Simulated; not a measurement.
# Decaying states in the gap of KNaMg2P2

Aim: relax a made-up compound, KNaMg2P2, and see how good a tunnel barrier it would be. It is built by putting Na for part of the K in the KMgP structure of space group P4/nmm, with the volume rescaled by atomic radii. The parent structure comes from the Materials Project.

Calculated with an electronic-structure code; PBE DFT, plane waves, PAW files, in the first sound run; inputs show where later runs differ.

This is a report of a sequence of runs, with most program output left out.

The structure was built from a prototype and need not be the compound's stable phase.

### 1. Set-up

It takes space group P4mm (No. 99, tetragonal). The conventional cell has a = 4.328 Å, b = 4.328 Å, c = 7.337 Å, α = 90.00°, β = 90.00°, γ = 90.00°. Nearest to K lie 6 P at 3.32 to 4.00 Å and 4 Mg at 3.41 Å and 4 Na at 3.69 Å. Na has 5 P at 3.32 to 3.34 Å and 4 Mg at 3.41 Å and 4 K at 3.69 Å nearest. Nearest to Mg lie 4 P at 2.56 Å and 4 Mg at 3.06 Å and 2 Na at 3.41 Å and 2 K at 3.41 Å. P has 4 Mg at 2.56 Å and 4 Na at 3.32 Å and 2 K at 3.34 to 4.00 Å nearest. P has 4 Mg at 2.56 Å and 4 K at 3.32 Å and 1 Na at 3.34 Å nearest. It derives from KMgP. Na for part of the K in the KMgP structure of space group P4/nmm. Farther neighbours are not listed.

Structure file:

```cif
data_structure
_symmetry_space_group_name_H-M 'P 1'
_symmetry_Int_Tables_number 1
_cell_length_a 4.3280
_cell_length_b 4.3280
_cell_length_c 7.3374
_cell_angle_alpha 90.000
_cell_angle_beta 90.000
_cell_angle_gamma 90.000
_cell_volume 137.44
loop_
_atom_site_label
_atom_site_type_symbol
_atom_site_fract_x
_atom_site_fract_y
_atom_site_fract_z
_atom_site_occupancy
K1 K 0.00000 0.50000 0.35971 1
Na2 Na 0.50000 0.00000 0.64029 1
Mg3 Mg 0.00000 0.00000 0.00000 1
Mg4 Mg 0.50000 0.50000 0.00000 1
P5 P 0.00000 0.50000 0.81486 1
P6 P 0.50000 0.00000 0.18514 1
```

### 2. Cell and atoms at rest

The substituted atoms don't fit the parent's cell, so cell and atoms relax together. A small smearing keeps the run stable in case the gap closes on the way.

File input.yaml:

```yaml
crystal:
  lattice:
    - [4.3279902433, 0.0, 0.0]
    - [0.0, 4.3279902433, 0.0]
    - [0.0, 0.0, 7.3374405527]
  atoms:
    - { symbol: K, position: [0.0, 0.5, 0.35970633] }
    - { symbol: Na, position: [0.5, 0.0, 0.64029367] }
    - { symbol: Mg, position: [0.0, 0.0, 0.0] }
    - { symbol: Mg, position: [0.5, 0.5, 0.0] }
    - { symbol: P, position: [0.0, 0.5, 0.81486241] }
    - { symbol: P, position: [0.5, 0.0, 0.18513759] }
kpoints:
  mp_grid: { grid: [6, 6, 4] }
scf:
  occupations: { method: gaussian, width: 0.03 }
hamiltonian:
  xc: pbe
output:
  forces: true
  stress: true
relax:
  f_tol: 0.02
  max_steps: 60
  cell: {}
```

Run with:

```console
dft run input.yaml --threads 2 --pin off --max-ram 4096MiB --backend cpu --events-out ev --progress --plain --runs-dir out
```

It took 20 s on 2 threads of Arm Neoverse V2, shared host; peak memory 0.4 GiB.

The steps of the relaxation:

| step | energy less that of the first step (eV) | largest force component (eV/Å) | pressure (GPa) | volume (Å³) |
| --- | --- | --- | --- | --- |
| 1 | 0.0000 | 0.8070 | 2.55 | 137.44 |
| 2 | -0.1116 | 0.1043 | 0.52 | 140.34 |
| 3 | -0.1146 | 0.0111 | 0.12 | 141.56 |
| 4 | -0.1149 | 0.0085 | 0.00 | 142.04 |
| 5* | -0.1151 | 0.0085 | 0.00 | 142.04 |

Relaxation steps marked * repeat the geometry before them on a plane-wave basis chosen anew for their cell, so energy and pressure can jump there.

The run keeps the 8 symmetry operations that it works with, so distortions that break them were not tested.

| conventional cell, symmetrised | before | after | change |
| --- | --- | --- | --- |
| a (Å) | 4.328 | 4.398 | +1.6 % |
| b (Å) | 4.328 | 4.398 | +1.6 % |
| c (Å) | 7.337 | 7.343 | +0.1 % |
| volume (Å³/atom) | 22.91 | 23.67 | +3.3 % |

The atoms that moved most (Å, as changes of fractional coordinates times the final cell):

| atom | dx | dy | dz | length |
| --- | --- | --- | --- | --- |
| P5 | 0.000 | 0.000 | -0.103 | 0.103 |
| P6 | 0.000 | 0.000 | 0.062 | 0.062 |
| K1 | 0.000 | 0.000 | 0.050 | 0.050 |
| Na2 | 0.000 | 0.000 | 0.036 | 0.036 |
| Mg4 | 0.000 | 0.000 | -0.022 | 0.022 |
| Mg3 | 0.000 | 0.000 | -0.022 | 0.022 |

This step gave:

* free energy: -8386.9901 eV
* Fermi energy: 5.258 eV
* pressure: 3.68e-4 GPa

The largest force component on a free atom ends at 0.0085 eV/Å.

### 3. The bulk crystal and its band edges

The energy window and the wavevectors of the next steps follow from the band edges, so these are searched first, off the mesh as well.

File input.yaml:

```yaml
crystal:
  lattice:
    - [4.3981337247, 0.0, 0.0]
    - [0.0, 4.3981337247, 0.0]
    - [0.0, 0.0, 7.3431665193]
  atoms:
    - { symbol: K, position: [0.0, 0.5, 0.3664760891] }
    - { symbol: Na, position: [0.5, 0.0, 0.645217925] }
    - { symbol: Mg, position: [0.0, 0.0, -0.0030492117] }
    - { symbol: Mg, position: [0.5, 0.5, -0.0030492117] }
    - { symbol: P, position: [0.0, 0.5, 0.8008720588] }
    - { symbol: P, position: [0.5, 0.0, 0.1935323505] }
kpoints:
  mp_grid: { grid: [6, 6, 4] }
  band_path: { path: [VBM, CBM], npoints: 30 }
scf:
  occupations: { method: fixed }
hamiltonian:
  xc: pbe
output:
  eigenvalues: true
  write_potential: true
  write_density: true
  volumetric_format: npy
  elf: true
```

Run time: 23 s. Hardware: 2 threads; peak memory 0.4 GiB.

Numbers from this step:

| Item | Value |
| --- | --- |
| Fermi energy | 4.553 eV |
| gap on the k-mesh | 1.410 eV |
| gap on path | 1.410 eV, by band count; negative where bands overlap |
| direct gap on path | 1.413 eV |
| edge places on path | 0, 0.4278 1/A along the path |

The electronic bands at the labelled points (eV, zero at the Fermi level (highest filled level under fixed occupations); v1 is the highest filled band, c1 the lowest empty one):

| point | v4 | v3 | v2 | v1 | c1 | c2 | c3 | c4 |
| --- | --- | --- | --- | --- | --- | --- | --- | --- |
| VBM | -1.24 | -1.24 | 0.00 | 0.00 | 2.42 | 2.86 | 3.25 | 3.67 |
| halfway | -1.24 | -0.94 | 0.00 | 0.00 | 1.88 | 2.68 | 2.81 | 4.04 |
| CBM | -1.23 | -0.47 | 0.00 | 0.00 | 1.41 | 2.42 | 2.56 | 4.44 |

ELF in the ac plane at fractional y = 0.000, with atoms of Na and Mg and P within 0.2 Å of it. It is the smooth field of the valence electrons, not physical close to the nuclei.

Ten even steps from '0' (0.01) to '9' (0.88), each cell a mean:
```
34202444441034
32001222221013
00001111111000
01110000001110
11100000000111
11100144300011
11000566630001
00002642550000
00002653650000
00000466630000
00000022100000
00000000000000
00023443443100
00257889886310
00368999998520
01579999998731
12689976899841
13799610389852
13799600189862
01599731499831
21179987898511
43137888886124
24215777763033
```
Columns run along a (4.4 Å), rows up along c (7.3 Å). Atoms in or near the plane, at fractional coordinates: Na at (0.50, 0.65), Mg at (0.00, 0.00), P at (0.50, 0.19).

Electrostatic potential energy in the ac plane at fractional y = 0.000, with atoms of Na and Mg and P within 0.2 Å of it. With pseudopotentials it is smooth inside the atoms' cores, unlike the true potential.

Ten even steps from '_' (-65 eV) to '@' (8 eV), each cell a mean:
```
__::**%%@@@@@@@@@@@@@@%%++..
==++%%@@@@@@@@@@@@@@@@%%##++
%%%%@@@@@@@@@@@@@@@@@@@@%%%%
@@@@@@@@@@@@@@@@@@@@@@@@@@@@
@@@@@@@@@@@@@@@@@@@@@@@@@@@@
@@@@@@@@@@%%%%##%%@@@@@@@@@@
@@@@@@@@@@##==--++%%@@@@@@@@
@@@@@@@@%%++____::##@@@@@@@@
@@@@@@@@%%**..__::##@@@@@@@@
@@@@@@@@@@##++==**%%@@@@@@@@
@@@@@@@@@@@@%%%%%%@@@@@@@@@@
@@@@@@@@@@@@@@@@@@@@@@@@@@@@
@@@@@@@@@@@@@@@@@@@@@@@@@@@@
@@@@@@@@@@@@@@@@@@@@@@@@@@@@
@@@@@@@@@@@@@@@@@@@@@@@@@@@@
@@@@@@@@@@@@%%##%%@@@@@@@@@@
@@@@@@@@@@**==--==##@@@@@@@@
@@@@@@@@%%==____..++%%@@@@@@
@@@@@@@@%%--____..++%%@@@@@@
%%@@@@@@%%++::..--**@@@@@@@@
**##%%@@@@%%**++##%%@@@@%%##
..==##@@@@@@@@%%@@@@@@%%**--
__..**%%@@@@@@@@@@@@@@%%==__
```
Columns run along a (4.4 Å; values clipped at the 3rd and 97th percentile), rows up along c (7.3 Å). Atoms in or near the plane, at fractional coordinates: Na at (0.50, 0.65), Mg at (0.00, 0.00), P at (0.50, 0.19).

Valence density in the ac plane at fractional y = 0.000, with atoms of Na and Mg and P within 0.2 Å of it. It is the smooth field of the valence electrons, not physical close to the nuclei.

Ten steps, logarithmic in the rise over the least value, from '0' (0 e/Å³) to '9' (25 e/Å³), each cell a mean:
```
97200000000048
54100000000024
10000000000000
00000000000000
00000000000000
00000123200000
00000367520000
00001589730000
00001588730000
00000256410000
00000011100000
00000000000000
00000000000000
00000000000000
00000111110000
00001222211000
00011222221000
00012211222100
00112210122100
00112222222100
21111222221112
76211112111136
98310111110159
```
Columns run along a (4.4 Å), rows up along c (7.3 Å). Atoms in or near the plane, at fractional coordinates: Na at (0.50, 0.65), Mg at (0.00, 0.00), P at (0.50, 0.19).

The searched edges give 1.41 eV, as on the mesh.

### 4. Decaying states in the gap, plane (001), k-mesh 6×6×4

This step: PBE DFT, plane waves, PAW files; complex bands by layer matching along the plane's normal.

The same crystal is laid in a cell whose first two vectors span the (001) plane (indices of the standard conventional cell, whose axes can be ordered otherwise than in the bulk input). At fixed energy and wavevector in the plane the solver finds all kz, real and complex. A few wavevectors are listed, (0, 0) and (0.5, 0) in units of the plane's reciprocal vectors; the slowest state needn't be among them.

File input.yaml:

```yaml
crystal:
  lattice:
    - [4.398133725, 0.0, 0.0]
    - [0.0, 4.398133725, 0.0]
    - [0.0, 0.0, 7.343166519]
  atoms:
    - { symbol: K, position: [0.0, 0.5, 0.3664760891] }
    - { symbol: Na, position: [0.5, 0.0, 0.645217925] }
    - { symbol: Mg, position: [0.0, 0.0, 0.9969507883] }
    - { symbol: Mg, position: [0.5, 0.5, 0.9969507883] }
    - { symbol: P, position: [0.0, 0.5, 0.8008720588] }
    - { symbol: P, position: [0.5, 0.0, 0.1935323505] }
kpoints:
  mp_grid: { grid: [6, 6, 4] }
scf:
  occupations: { method: fixed }
hamiltonian:
  xc: pbe
output:
  eigenvalues: true
  transmission:
    leads: [[0, 0]]
    kpoints: [[0.0, 0.0], [0.5, 0.0]]
    e_range: [-1.0, 2.41]
    de: 0.09
```

It took 16 s on 2 threads; peak memory 0.58 GiB.

Numbers from this step:

- level to which the leads are filled: 0.7052 eV from the Fermi level
- decay constant at the filling level, zone centre: 0.1697 Å⁻¹
- decay constant at the filling level, slowest listed point: 0.1697 Å⁻¹

K parallel (0, 0); values up to 1.5 1/Å, a degenerate pair printed once or twice; energies at which all values exceed this have no row. The Im kz of the slowest decaying states by energy, zero at the highest filled level on the SCF mesh:

| energy (eV) | decay 1 (Å⁻¹) | decay 2 (Å⁻¹) | decay 3 (Å⁻¹) | decay 4 (Å⁻¹) |
| --- | --- | --- | --- | --- |
| -1.00 | 0.547 | 0.555 | 1.00 | 1.34 |
| -0.82 | 0.536 | 0.616 | 0.980 | 1.30 |
| -0.64 | 0.523 | 0.647 | 0.956 | 1.25 |
| -0.46 | 0.0210 | 0.509 | 0.663 | 0.930 |
| -0.37 | 0.0787 | 0.502 | 0.665 | 0.918 |
| -0.19 | 0.125 | 0.487 | 0.651 | 0.891 |
| -0.01 | 0.150 | 0.362 | 0.471 | 0.864 |
| 0.17 | 0.165 | 0.453 | 0.784 | 0.835 |
| 0.35 | 0.173 | 0.435 | 0.750 | 0.805 |
| 0.53 | 0.174 | 0.415 | 0.737 | 0.774 |
| 0.62 | 0.173 | 0.404 | 0.732 | 0.758 |
| 0.80 | 0.165 | 0.382 | 0.724 | 0.725 |
| 0.98 | 0.150 | 0.358 | 0.690 | 0.716 |
| 1.16 | 0.122 | 0.334 | 0.653 | 0.708 |
| 1.34 | 0.0694 | 0.308 | 0.613 | 0.699 |
| 1.52 | 0.280 | 0.569 | 0.689 | 1.12 |
| 1.70 | 0.251 | 0.522 | 0.679 | 1.12 |
| 1.79 | 0.235 | 0.496 | 0.673 | 1.11 |
| 1.97 | 0.201 | 0.438 | 0.661 | 1.11 |
| 2.15 | 0.158 | 0.371 | 0.648 | 1.10 |
| 2.33 | 0.0925 | 0.284 | 0.635 | 1.09 |

K parallel (0.5, 0); values up to 1.5 1/Å, a degenerate pair printed once or twice; energies at which all values exceed this have no row. The Im kz of the slowest decaying states by energy, zero at the highest filled level on the SCF mesh:

| energy (eV) | decay 1 (Å⁻¹) | decay 2 (Å⁻¹) | decay 3 (Å⁻¹) | decay 4 (Å⁻¹) |
| --- | --- | --- | --- | --- |
| -1.00 | 0.0586 | 0.142 | 0.693 | 0.844 |
| -0.73 | 0.576 | 0.717 | 0.809 | 1.04 |
| -0.55 | 0.409 | 0.521 | 0.786 | 1.03 |
| -0.28 | 0.149 | 0.200 | 0.486 | 0.641 |
| -0.01 | 0.210 | 0.269 | 0.586 | 0.720 |
| 0.17 | 0.234 | 0.296 | 0.615 | 0.698 |
| 0.44 | 0.256 | 0.320 | 0.639 | 0.668 |
| 0.62 | 0.265 | 0.329 | 0.646 | 0.648 |
| 0.89 | 0.271 | 0.333 | 0.619 | 0.650 |
| 1.16 | 0.269 | 0.326 | 0.591 | 0.647 |
| 1.34 | 0.265 | 0.317 | 0.572 | 0.642 |
| 1.61 | 0.251 | 0.295 | 0.544 | 0.631 |
| 1.88 | 0.229 | 0.263 | 0.514 | 0.617 |
| 2.06 | 0.206 | 0.234 | 0.494 | 0.605 |
| 2.33 | 0.153 | 0.173 | 0.462 | 0.585 |

At the listed wavevectors the last open channel is at -0.46 eV and the next at +1.43 eV on the grid, wider than the gap, since narrow bands can fall between grid energies. At +0.71 eV, the grid energy nearest the filling level (the middle of the gap on the SCF mesh), the slowest state at the listed wavevectors decays with κ = 0.170 Å⁻¹, its amplitude falling by e over 5.9 Å. Through 1 nm of this crystal that state's transmission falls by exp(−2 × 0.170 Å⁻¹ × 10 Å) = 0.034.

### 5. Decay over the two-dimensional zone

The listed points could miss the slowest state, so one energy near mid-gap is solved on a mesh of 10×10.

input.yaml: that of step 4 with these lines changed.

```diff
@@ -20,6 +20,2 @@
   eigenvalues: true
-  transmission:
-    leads: [[0, 0]]
-    kpoints: [[0.0, 0.0], [0.5, 0.0]]
-    e_range: [-1.0, 2.41]
-    de: 0.09
+  transmission: { leads: [[0, 0]], kmesh: [10, 10], e_range: [0.71, 0.72], de: 0.05 }
```

Wall time 21 s (2 threads); peak memory 0.63 GiB.

Numbers from this step:

* least decay constant on the mesh: 0.1697 Å⁻¹

Slowest decay constant (1/Å; 0 where a channel is open) over k1 and k2. At 0.7100 eV from the Fermi level.

Ten even steps from '0' (0.170) to '9' (0.491):
```
5478545874
7767646767
8879767978
3567313765
3446101644
3567313765
8879767978
7767646767
5478545874
3578333875
```
Columns: k1 (b1) from -0.5 to 0.4; rows upwards: k2 (b2) from -0.5 to 0.4.

The least value on the mesh is 0.170 Å⁻¹ at +0.71 eV. At that energy the listed points give about 0.170 Å⁻¹ by interpolation, so the mesh holds no clearly slower state.

### 6. Decaying states in the gap, plane (100), k-mesh 6×4×6

The same for the (100) plane, at (0, 0) and (0, -0.5), to see how the decay depends on direction.

File input.yaml:

```yaml
crystal:
  lattice:
    - [4.398133725, 0.0, 0.0]
    - [0.0, 7.343166519, 0.0]
    - [0.0, 0.0, 4.398133725]
  atoms:
    - { symbol: K, position: [0.5, 0.3664760891, 0.0] }
    - { symbol: Na, position: [0.0, 0.645217925, 0.5] }
    - { symbol: Mg, position: [0.0, 0.9969507883, 0.0] }
    - { symbol: Mg, position: [0.5, 0.9969507883, 0.5] }
    - { symbol: P, position: [0.5, 0.8008720588, 0.0] }
    - { symbol: P, position: [0.0, 0.1935323505, 0.5] }
kpoints:
  mp_grid: { grid: [6, 4, 6] }
scf:
  occupations: { method: fixed }
hamiltonian:
  xc: pbe
output:
  eigenvalues: true
  transmission:
    leads: [[0, 0]]
    kpoints: [[0.0, 0.0], [0.0, -0.5]]
    e_range: [-1.0, 2.41]
    de: 0.06
```

The job ended after 67 s (2 threads; peak memory 0.78 GiB).

This step gave:

```
decay constant at the filling level, zone centre          : 0.1198 Å⁻¹
decay constant at the filling level, slowest listed point : 0.1198 Å⁻¹
```

K parallel (0, 0); values up to 1.5 1/Å, a degenerate pair printed once or twice; energies at which all values exceed this have no row. Table of Im kz of the slowest decaying states by energy, zero at the highest filled level on the SCF mesh:

| energy (eV) | decay 1 (Å⁻¹) | decay 2 (Å⁻¹) | decay 3 (Å⁻¹) | decay 4 (Å⁻¹) |
| --- | --- | --- | --- | --- |
| -1.000 | 0.0843 | 0.721 | 0.919 | 0.928 |
| -0.820 | 0.0974 | 0.688 | 0.877 | 0.906 |
| -0.580 | 0.0785 | 0.635 | 0.811 | 0.876 |
| -0.400 | 0.588 | 0.751 | 0.854 | 0.941 |
| -0.220 | 0.533 | 0.672 | 0.831 | 0.913 |
| 0.020 | 0.0297 | 0.231 | 0.262 | 0.405 |
| 0.200 | 0.0832 | 0.306 | 0.368 | 0.467 |
| 0.380 | 0.106 | 0.321 | 0.353 | 0.521 |
| 0.620 | 0.119 | 0.287 | 0.386 | 0.562 |
| 0.800 | 0.119 | 0.270 | 0.400 | 0.582 |
| 0.980 | 0.112 | 0.255 | 0.407 | 0.596 |
| 1.220 | 0.0847 | 0.237 | 0.409 | 0.606 |
| 1.400 | 0.0215 | 0.222 | 0.407 | 0.564 |
| 1.580 | 0.206 | 0.401 | 0.516 | 0.600 |
| 1.820 | 0.181 | 0.388 | 0.440 | 0.559 |
| 2.000 | 0.158 | 0.372 | 0.376 | 0.529 |
| 2.180 | 0.128 | 0.288 | 0.360 | 0.499 |

[end of part 1 of 2]

[Logs are printed without paths, hosts, clocks, repeated set-up lines and the standing remarks that a program may print on its own settings, such as how far it seeks lower states.]

[Hosts, paths, dates, database ids (printed as entryN), source tags and the programs' standing remarks are cut or masked in the printed files.]
